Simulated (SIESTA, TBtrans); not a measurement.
# Transport through 5 atomic layers of Ge(001), Ge-terminated, between Au(100) leads (relaxed at zero bias, lead layers held)

Which level of theory is enough for the transmission of 5 atomic layers of Ge(001), Ge-terminated, between Au(100) leads (relaxed at zero bias, lead layers held)? The current runs along the third cell vector; the first and last atoms are layers of the leads.

Calculated with SIESTA 5.4.2 and TBtrans 5.4.2; PBE, numerical atomic orbitals (DZP), PseudoDojo norm-conserving files converted to PSML; other levels are named step by step, in the first sound run; inputs show where later runs differ.

This is a report of a sequence of runs, with most program output left out.

### 1. The structure

The cell holds 31 atoms: 26 Au and 5 Ge. Cell: a = 4.170 Å, b = 4.170 Å, c = 33.895 Å, α = 90.0°, β = 90.0°, γ = 90.0°. Regions: left electrode layer, 8 atoms (8 Au); scattering region, 15 atoms (10 Au and 5 Ge); right electrode layer, 8 atoms (8 Au). The structure's axis is c.

### 2. Relaxation with the leads held

Contact distances set the coupling to the leads, so they are relaxed before any transport step; the lead layers are held so that they stay copies of the electrode cell.

File RELAX.fdf:

```
SystemLabel RELAX
NumberOfAtoms 31
NumberOfSpecies 2
%block ChemicalSpeciesLabel
  1 79 Au
  2 32 Ge
%endblock ChemicalSpeciesLabel
LatticeConstant 1.0 Ang
%block LatticeVectors
  4.170000 0.000000 0.000000
  0.000000 4.170000 0.000000
  0.000000 0.000000 33.895206
%endblock LatticeVectors
AtomicCoordinatesFormat Ang
%block AtomicCoordinatesAndAtomicSpecies
  0.000000 0.000000 1.042500 1
  2.085000 2.085000 1.042500 1
  2.085000 0.000000 3.127500 1
  0.000000 2.085000 3.127500 1
  0.000000 0.000000 5.212500 1
  2.085000 2.085000 5.212500 1
  2.085000 0.000000 7.297500 1
  0.000000 2.085000 7.297500 1
  0.000000 0.000000 9.382500 1
  2.085000 2.085000 9.382500 1
  2.085000 0.000000 11.467500 1
  0.000000 2.085000 11.467500 1
  0.000000 0.000000 13.086875 2
  2.085000 0.000000 14.495989 2
  2.085000 2.085000 15.905103 2
  0.000000 2.085000 17.314217 2
  0.000000 0.000000 18.723331 2
  2.085000 0.000000 20.342706 1
  0.000000 2.085000 20.342706 1
  0.000000 0.000000 22.427706 1
  2.085000 2.085000 22.427706 1
  2.085000 0.000000 24.512706 1
  0.000000 2.085000 24.512706 1
  0.000000 0.000000 26.597706 1
  2.085000 2.085000 26.597706 1
  2.085000 0.000000 28.682706 1
  0.000000 2.085000 28.682706 1
  0.000000 0.000000 30.767706 1
  2.085000 2.085000 30.767706 1
  2.085000 0.000000 32.852706 1
  0.000000 2.085000 32.852706 1
%endblock AtomicCoordinatesAndAtomicSpecies
XC.Functional GGA
XC.Authors PBE
PAO.BasisSize DZP
PAO.EnergyShift 0.01 Ry
PAO.SplitNorm 0.15
Mesh.Cutoff 200 Ry
ElectronicTemperature 1200 K
Spin non-polarized
MaxSCFIterations 100
SCF.MustConverge false
SCF.DM.Tolerance 0.001
SCF.H.Tolerance 0.01 eV
SCF.Mixer.Method Pulay
SCF.Mixer.Weight 0.1
SCF.Mixer.History 8
WriteMullikenPop 1
%block kgrid.MonkhorstPack
  3 0 0 0.0
  0 3 0 0.0
  0 0 1 0.0
%endblock kgrid.MonkhorstPack
MD.TypeOfRun Broyden
MD.Steps 14
MD.MaxForceTol 0.1 eV/Ang
MD.MaxDispl 0.15 Ang
Geometry.Must.Converge false
WriteForces true
WriteMDXmol true
%block Geometry.Constraints
  atom [1 -- 8]
  atom [24 -- 31]
%endblock Geometry.Constraints
```

Command:

```bash
$ OMP_NUM_THREADS=1 mpirun -n 4 siesta RELAX.fdf > relax.out
```

Elapsed: 6.1 min, on 4 MPI ranks of Arm Neoverse V1, shared host; peak memory 0.95 GiB.

Relaxation path:

```
step  energy less that of the first step (eV)
   1                                   0.0000
   2                                  -0.0467
   3                                  -0.2252
   4                                  -0.2263
   5                                  -0.2669
   6                                  -0.2701
   7                                  -0.2792
   8                                  -0.2854
   9                                  -0.2919
  10                                  -0.2924
  11                                  -0.2922
  12                                  -0.2933
```

The atoms that moved most (Å):

```
atom     dx     dy      dz  length
Au19  0.000  0.000   0.238   0.238
Au11  0.000  0.000  -0.225   0.225
Au21  0.000  0.000   0.106   0.106
Au20  0.000  0.000   0.080   0.080
Au10  0.000  0.000  -0.076   0.076
Au12  0.000  0.000   0.056   0.056
 Au9  0.000  0.000  -0.055   0.055
Au23  0.000  0.000   0.051   0.051
```

Final coordinates:

```xyz
31
Lattice="4.1700 0.0000 0.0000 0.0000 4.1700 0.0000 0.0000 0.0000 33.8952" Properties=species:S:1:pos:R:3 pbc="T T T"
Au    0.0000    0.0000    1.0425
Au    2.0850    2.0850    1.0425
Au    2.0850    0.0000    3.1275
Au    0.0000    2.0850    3.1275
Au    0.0000    0.0000    5.2125
Au    2.0850    2.0850    5.2125
Au    2.0850    0.0000    7.2975
Au    0.0000    2.0850    7.2975
Au    0.0000    0.0000    9.3270
Au    2.0850    2.0850    9.3062
Au    2.0850    0.0000   11.2429
Au    0.0000    2.0850   11.5234
Ge    0.0000    0.0000   13.0531
Ge    2.0850    0.0000   14.4989
Ge    2.0850    2.0850   15.9045
Ge    0.0000    2.0850   17.3092
Ge    0.0000    0.0000   18.7592
Au    2.0850    0.0000   20.2924
Au    0.0000    2.0850   20.5811
Au    0.0000    0.0000   22.5076
Au    2.0850    2.0850   22.5336
Au    2.0850    0.0000   24.5590
Au    0.0000    2.0850   24.5635
Au    0.0000    0.0000   26.5977
Au    2.0850    2.0850   26.5977
Au    2.0850    0.0000   28.6827
Au    0.0000    2.0850   28.6827
Au    0.0000    0.0000   30.7677
Au    2.0850    2.0850   30.7677
Au    2.0850    0.0000   32.8527
Au    0.0000    2.0850   32.8527
```

Numbers from this step:

* free energy: -116963.5395 eV
* Fermi energy: -1.922 eV
* orbitals: 584
* largest force component on a free atom: 0.08165 eV/Å
* geometry steps: 13

The path lists 12 of the run's 13 geometries; the energy of the last one is missing from the table. From the first geometry to the last the energy changes by -0.296 eV.

### 3. Bulk run of the lead

This step: PBE, numerical atomic orbitals (DZP), PseudoDojo norm-conserving files converted to PSML; periodic bulk run (SIESTA 5.4.2).

System of this step: principal layer of the lead. The cell holds 8 atoms: 8 Au. Cell: a = 4.170 Å, b = 4.170 Å, c = 8.340 Å, α = 90.0°, β = 90.0°, γ = 90.0°. The structure's axis is c.

First the electrode alone: a periodic run of one principal layer, saved for the self-energies. Its Fermi level is the reference for all that follows.

File ELEC.fdf:

```
SystemLabel ELEC
NumberOfAtoms 8
NumberOfSpecies 2
%block ChemicalSpeciesLabel
  1 79 Au
  2 32 Ge
%endblock ChemicalSpeciesLabel
LatticeConstant 1.0 Ang
%block LatticeVectors
  4.170000 0.000000 0.000000
  0.000000 4.170000 0.000000
  0.000000 0.000000 8.340000
%endblock LatticeVectors
AtomicCoordinatesFormat Ang
%block AtomicCoordinatesAndAtomicSpecies
  0.000000 0.000000 1.042500 1
  2.085000 2.085000 1.042500 1
  2.085000 0.000000 3.127500 1
  0.000000 2.085000 3.127500 1
  0.000000 0.000000 5.212500 1
  2.085000 2.085000 5.212500 1
  2.085000 0.000000 7.297500 1
  0.000000 2.085000 7.297500 1
%endblock AtomicCoordinatesAndAtomicSpecies
XC.Functional GGA
XC.Authors PBE
PAO.BasisSize DZP
PAO.EnergyShift 0.01 Ry
PAO.SplitNorm 0.15
Mesh.Cutoff 300 Ry
ElectronicTemperature 300 K
Spin non-polarized
MaxSCFIterations 200
SCF.MustConverge true
SCF.DM.Tolerance 0.0001
SCF.H.Tolerance 0.001 eV
SCF.Mixer.Method Pulay
SCF.Mixer.Weight 0.05
SCF.Mixer.History 10
WriteMullikenPop 1
%block kgrid.MonkhorstPack
  6 0 0 0.0
  0 6 0 0.0
  0 0 12 0.0
%endblock kgrid.MonkhorstPack
Diag.ParallelOverK true
TS.HS.Save true
TS.DE.Save true
```

Command:

```bash
$ OMP_NUM_THREADS=1 mpirun -n 4 siesta ELEC.fdf > periodic.lead.out
```

Elapsed: 20 s, on 4 MPI ranks; peak memory 0.74 GiB.

This step gave:

```yaml
free_energy: -32251.8585 eV
fermi_energy: -1.556 eV
orbitals: 152
largest_coupling_past_the_next_principal_layer: 0 eV
```

SIESTA lists orbital radii in bohr. The longest on the lead's atoms, 6.13 bohr, is 3.24 Å, so two such orbitals overlap up to 6.49 Å; the nearest atoms of layers two apart are 10.63 Å apart. The projectors of the pseudopotentials let the Hamiltonian reach a little farther than the overlap.

The open system couples each principal layer to its neighbours alone. The stored Hamiltonian has no element past the next layer.

### 4. Self-consistent junction, 0 V, case PBE, DZP, periodic

This step: PBE, numerical atomic orbitals (DZP), PseudoDojo norm-conserving files converted to PSML; periodic run of the junction (SIESTA 5.4.2).

System of this step: 5 atomic layers of Ge(001), Ge-terminated, between Au(100) leads as built, then relaxed. The cell holds 31 atoms: 26 Au and 5 Ge. Cell: a = 4.170 Å, b = 4.170 Å, c = 33.895 Å, α = 90.0°, β = 90.0°, γ = 90.0°. Regions: left electrode layer, 8 atoms (8 Au); scattering region, 15 atoms (10 Au and 5 Ge); right electrode layer, 8 atoms (8 Au). The structure's axis is c.

The junction runs as a periodic cell, and its Hamiltonian is saved for the transmission.

File DEV.fdf:

```
SystemLabel DEV
NumberOfAtoms 31
NumberOfSpecies 2
%block ChemicalSpeciesLabel
  1 79 Au
  2 32 Ge
%endblock ChemicalSpeciesLabel
LatticeConstant 1.0 Ang
%block LatticeVectors
  4.170000 0.000000 0.000000
  0.000000 4.170000 0.000000
  0.000000 0.000000 33.895206
%endblock LatticeVectors
AtomicCoordinatesFormat Ang
%block AtomicCoordinatesAndAtomicSpecies
  0.000000 0.000000 1.042500 1
  2.085000 2.085000 1.042500 1
  2.085000 0.000000 3.127500 1
  0.000000 2.085000 3.127500 1
  0.000000 0.000000 5.212500 1
  2.085000 2.085000 5.212500 1
  2.085000 0.000000 7.297500 1
  0.000000 2.085000 7.297500 1
  0.000000 0.000000 9.327033 1
  2.085000 2.085000 9.306190 1
  2.085000 -0.000000 11.242937 1
  0.000000 2.085000 11.523437 1
  0.000001 -0.000000 13.053064 2
  2.085000 0.000000 14.498871 2
  2.085000 2.085000 15.904461 2
  -0.000000 2.085000 17.309214 2
  0.000000 -0.000001 18.759208 2
  2.085000 -0.000000 20.292375 1
  -0.000000 2.085000 20.581084 1
  0.000000 -0.000000 22.507611 1
  2.085000 2.085000 22.533614 1
  2.085000 0.000000 24.559037 1
  -0.000000 2.085000 24.563464 1
  0.000000 0.000000 26.597706 1
  2.085000 2.085000 26.597706 1
  2.085000 0.000000 28.682706 1
  0.000000 2.085000 28.682706 1
  0.000000 0.000000 30.767706 1
  2.085000 2.085000 30.767706 1
  2.085000 0.000000 32.852706 1
  0.000000 2.085000 32.852706 1
%endblock AtomicCoordinatesAndAtomicSpecies
XC.Functional GGA
XC.Authors PBE
PAO.BasisSize DZP
PAO.EnergyShift 0.01 Ry
PAO.SplitNorm 0.15
Mesh.Cutoff 300 Ry
ElectronicTemperature 300 K
Spin non-polarized
MaxSCFIterations 200
SCF.MustConverge true
SCF.DM.Tolerance 0.0001
SCF.H.Tolerance 0.001 eV
SCF.Mixer.Method Pulay
SCF.Mixer.Weight 0.05
SCF.Mixer.History 10
WriteMullikenPop 1
%block kgrid.MonkhorstPack
  6 0 0 0.0
  0 6 0 0.0
  0 0 2 0.0
%endblock kgrid.MonkhorstPack
%block TS.Elecs
  Left
  Right
%endblock TS.Elecs
%block TS.Elec.Left
  HS ELEC.TSHS
  DM-init bulk
  chemical-potential Left
  semi-inf-direction -A3
  electrode-position 1
  bulk true
  Eta 0.0001 eV
  Out-of-core true
  tbt.Out-of-core false
%endblock TS.Elec.Left
%block TS.Elec.Right
  HS ELEC.TSHS
  DM-init bulk
  chemical-potential Right
  semi-inf-direction +A3
  electrode-position end -1
  bulk true
  Eta 0.0001 eV
  Out-of-core true
  tbt.Out-of-core false
%endblock TS.Elec.Right
%block TS.ChemPots
  Left
  Right
%endblock TS.ChemPots
%block TS.ChemPot.Left
  mu V/2
  contour.eq
    begin
      C-Left
      T-Left
    end
%endblock TS.ChemPot.Left
%block TS.Contour.C-Left
  part circle
  from -130.0 eV + V/2 to -10 kT + V/2
  points 40
  method g-legendre
%endblock TS.Contour.C-Left
%block TS.Contour.T-Left
  part tail
  from prev to inf
  points 10
  method g-fermi
%endblock TS.Contour.T-Left
%block TS.ChemPot.Right
  mu -V/2
  contour.eq
    begin
      C-Right
      T-Right
    end
%endblock TS.ChemPot.Right
%block TS.Contour.C-Right
  part circle
  from -130.0 eV - V/2 to -10 kT - V/2
  points 40
  method g-legendre
%endblock TS.Contour.C-Right
%block TS.Contour.T-Right
  part tail
  from prev to inf
  points 10
  method g-fermi
%endblock TS.Contour.T-Right
TS.Elecs.Neglect.Principal true
TS.Contours.Eq.Pole 2.5 eV
%block TS.Contours.nEq
  neq
%endblock TS.Contours.nEq
%block TS.Contour.nEq.neq
  part line
  from -|V|/2 - 5 kT to |V|/2 + 5 kT
  delta 0.02 eV
  method mid-rule
%endblock TS.Contour.nEq.neq
Diag.ParallelOverK true
SaveElectrostaticPotential true
DM.UseSaveDM true
SolutionMethod diagon
TS.HS.Save true
```

Command:

```bash
$ OMP_NUM_THREADS=1 mpirun -n 4 siesta DEV.fdf > periodic.scf0.out
```

The job ended after 4.9 min (4 MPI ranks; peak memory 1.2 GiB).

This step gave:

* free energy: -116964.5950 eV
* Fermi energy: -1.964 eV
* orbitals: 584
* lead step: -0.02603 eV

This run is periodic; the leads' self-energies come in only at the next step. Counted from each run's Fermi level, the end layer's on-site energies lie 0.026 eV from those of the bulk electrode, a small step on average.

### 5. Transmission at zero bias, case PBE, DZP, periodic

This step: PBE, numerical atomic orbitals (DZP), PseudoDojo norm-conserving files converted to PSML; Hamiltonian of the periodic cell between leads' self-energies (TBtrans 5.4.2).

With the Hamiltonian fixed, the transmission follows on an energy grid along the real axis; no further self-consistency is needed.

File TBT.fdf:

```
TS.Voltage 0 eV
TBT.HS DEV.TSHS
%block TBT.k
  12 0 0 0.0
  0 12 0 0.0
  0 0 1 0.0
%endblock TBT.k
%block TBT.Contour.line
  from -1.02 eV to 1.02 eV
  delta 0.04 eV
  method mid-rule
%endblock TBT.Contour.line
TBT.T.Bulk true
TBT.DOS.Gf true
TBT.T.Eig 0
TBT.Elecs.Eta 0.0001 eV
%include DEV.fdf
```

Command:

```bash
$ OMP_NUM_THREADS=1 mpirun -n 4 tbtrans TBT.fdf > periodic.tbt0.out
```

Wall time 6.2 min (4 MPI ranks); peak memory 0.22 GiB.

This step gave:

| Property | Result |
| --- | --- |
| transmission at the Fermi level | 0.6246 |
| open channels of the lead | 1.923 |
| conductance | 0.6240 G₀ |
| conductance per area | 2.78e14 S/m² |
| thermopower | -1.184 μV/K |

One spin. Table of transmission by energy, zero at the Fermi level:

```
energy (eV)  transmission
     -1.000         0.605
     -0.960         0.585
     -0.880         0.579
     -0.840         0.575
     -0.800         0.543
     -0.720         0.510
     -0.680         0.525
     -0.640         0.549
     -0.560         0.587
     -0.520         0.606
     -0.440         0.618
     -0.400         0.634
     -0.360         0.646
     -0.280         0.661
     -0.240         0.643
     -0.200         0.619
     -0.120         0.583
     -0.080         0.618
     -0.040         0.623
      0.000         0.625
      0.040         0.625
      0.080         0.629
      0.120         0.640
      0.200         0.659
      0.240         0.677
      0.280         0.683
      0.360         0.689
      0.400         0.677
      0.440         0.674
      0.520         0.689
      0.560         0.725
      0.640         0.737
      0.680         0.742
      0.720         0.750
      0.800         0.773
      0.840         0.767
      0.880         0.766
      0.960         0.743
      1.000         0.713
```

At the mean Fermi level; k in fractions of b1, b2. Transmission by k, the first 40 of 74 rows:

```
      k1       k2    weight         t
 -0.4167        0   0.01389     1.551
 -0.3333        0   0.01389     1.451
   -0.25        0   0.01389     1.293
 -0.1667        0   0.01389      1.07
-0.08333        0   0.01389    0.4074
       0        0  0.006944    0.2969
     0.5        0  0.006944     1.736
 -0.4167  0.08333   0.01389     1.122
 -0.3333  0.08333   0.01389     1.125
   -0.25  0.08333   0.01389     1.251
 -0.1667  0.08333   0.01389    0.9335
-0.08333  0.08333   0.01389    0.9827
       0  0.08333   0.01389    0.3886
 0.08333  0.08333   0.01389    0.9827
  0.1667  0.08333   0.01389    0.9335
    0.25  0.08333   0.01389     1.251
  0.3333  0.08333   0.01389     1.125
  0.4167  0.08333   0.01389     1.122
     0.5  0.08333   0.01389     1.162
 -0.4167   0.1667   0.01389    0.3116
 -0.3333   0.1667   0.01389     0.366
   -0.25   0.1667   0.01389    0.3204
 -0.1667   0.1667   0.01389    0.5612
-0.08333   0.1667   0.01389    0.9688
       0   0.1667   0.01389     1.024
 0.08333   0.1667   0.01389    0.9688
  0.1667   0.1667   0.01389    0.5612
    0.25   0.1667   0.01389    0.3204
  0.3333   0.1667   0.01389     0.366
  0.4167   0.1667   0.01389    0.3116
     0.5   0.1667   0.01389    0.2702
 -0.4167     0.25   0.01389    0.2906
 -0.3333     0.25   0.01389     0.133
   -0.25     0.25   0.01389  0.008591
 -0.1667     0.25   0.01389    0.2991
-0.08333     0.25   0.01389     1.231
       0     0.25   0.01389     1.299
 0.08333     0.25   0.01389     1.231
  0.1667     0.25   0.01389    0.2991
    0.25     0.25   0.01389  0.008591
```

Mulliken DOS an atom, one spin over height of the atomic layer and energy from the Fermi level.

Ten even steps from '_' (0.105 states/eV) to '@' (0.247 states/eV), each cell a mean:
```
::::##==::==##::::--
::::**--::--**::::::
::::**--::--**::::::
::::##::..::##::....
::::##::..::**::..::
::::**::....**::::::
----**......**::::::
----++......++------
====++......****@@**
..::==..__..==::....
..::--______--......
::::--______--....::
::::--______--::::--
----==______==----::
--==++______++------
--::--______------**
::::--______--::::..
::::--______--::::..
::--==......==--::::
--==++::..::++==::::
::--==......++--::..
==--++....::++====--
```
Columns: height of the atomic layer (Å) from 9.32 to 24.6 (not evenly spaced); rows upwards: energy from the Fermi level (eV) from -1 to 1.

One spin. Open channels of the lead against energy, zero at the Fermi level:

```
energy (eV)  open channels of the lead
     -1.000                       1.62
     -0.920                       1.62
     -0.800                       1.62
     -0.720                       1.67
     -0.600                       1.70
     -0.520                       1.76
     -0.440                       1.78
     -0.320                       1.76
     -0.240                       1.81
     -0.160                       1.81
     -0.040                       1.92
      0.000                       1.92
      0.040                       1.92
      0.160                       1.92
      0.240                       1.92
      0.320                       1.98
      0.440                       1.98
      0.520                       1.92
      0.600                       1.98
      0.720                       2.01
      0.800                       2.06
      0.920                       2.06
      1.000                       2.15
```

One spin; device region. The density of states, device by energy, zero at the Fermi level; read off at these points:

```
energy (eV)  density of states, device (states/eV)
     -1.000                                   2.62
     -0.920                                   2.11
     -0.880                                   2.09
     -0.840                                   2.39
     -0.800                                   2.29
     -0.720                                   2.30
     -0.640                                   2.09
     -0.600                                   2.02
     -0.520                                   1.97
     -0.440                                   2.06
     -0.400                                   2.46
     -0.360                                   2.29
     -0.320                                   2.25
     -0.240                                   2.21
     -0.160                                   2.07
     -0.120                                   2.08
     -0.040                                   1.99
      0.000                                   1.98
      0.040                                   1.97
      0.120                                   2.02
      0.160                                   2.06
      0.240                                   3.56
      0.320                                   2.32
      0.360                                   2.30
      0.440                                   2.20
      0.520                                   2.15
      0.600                                   2.20
      0.640                                   2.20
      0.720                                   2.20
      0.800                                   2.22
      0.880                                   2.27
      0.920                                   2.24
      1.000                                   2.32
```

The conductance is 0.624 G0. By hand: With G0 = 2e²/h = 77.48 µS, G = 0.624 × 77.48 µS = 48.3 µS, a resistance of 20.7 kΩ a cell. Per area that is a resistance of 0.00360 Ω µm², or 2.43 fΩ m² once the contact resistance of the lead's 1.916 channels (thermal mean) is taken off.

[end of part 1 of 2]

[Logs are printed without paths, hosts, clocks, repeated set-up lines and the standing remarks that a program may print on its own settings, such as how far it seeks lower states.]

[Hosts, paths, dates, database ids (printed as entryN), source tags and the programs' standing remarks are cut or masked in the printed files.]
